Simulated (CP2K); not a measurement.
The O K edge of cyanoketene was computed by TDDFT (CP2K XAS_TDP, aug-cc-pVDZ, TDA) at these levels: PBE, PBEh(45%) and PBEh(45%) + GW2X. The first three lines of O5 (bonded to C) with a strength over 0.0015, energy in eV and strength:

| run | first | second | third |
| --- | --- | --- | --- |
| 1 | 510.85 (0.028) | 512.48 (0.015) | 513.43 (0.002) |
| 2 | 528.31 (0.043) | 531.41 (0.028) | 533.64 (0.004) |
| 3 | 533.11 (0.043) | 536.21 (0.028) | 538.44 (0.004) |

Which run is which?

Run 1: PBE (0 % exact exchange). Run 2: PBEh(45%) (45 % exact exchange). Run 3: PBEh(45%) + GW2X (45 % exact exchange). Self-interaction lifts the core level, so the uncorrected lines rise with the share of exact exchange. The GW2X run keeps the spacings of its parent: 3.10 eV between the first two lines in run 3, 3.10 eV in run 2. Its shift is +4.80 eV, since the Kohn–Sham level at this share of exchange lies that far above the quasiparticle level.

Wall times of the underlying runs (CP2K, core-level spectrum, C3HNO, 6 atoms, basis aug-cc-pVDZ), all on 2 threads of Arm Neoverse V1, shared host:

| level | runs | wall time |
| --- | --- | --- |
| PBEh(45%), all-electron | 2 | 15 to 58 s each |
| PBE, all-electron | 1 | 56 s |

[Hosts, paths, dates, database ids (printed as entryN), source tags and the programs' standing remarks are cut or masked in the printed files.]
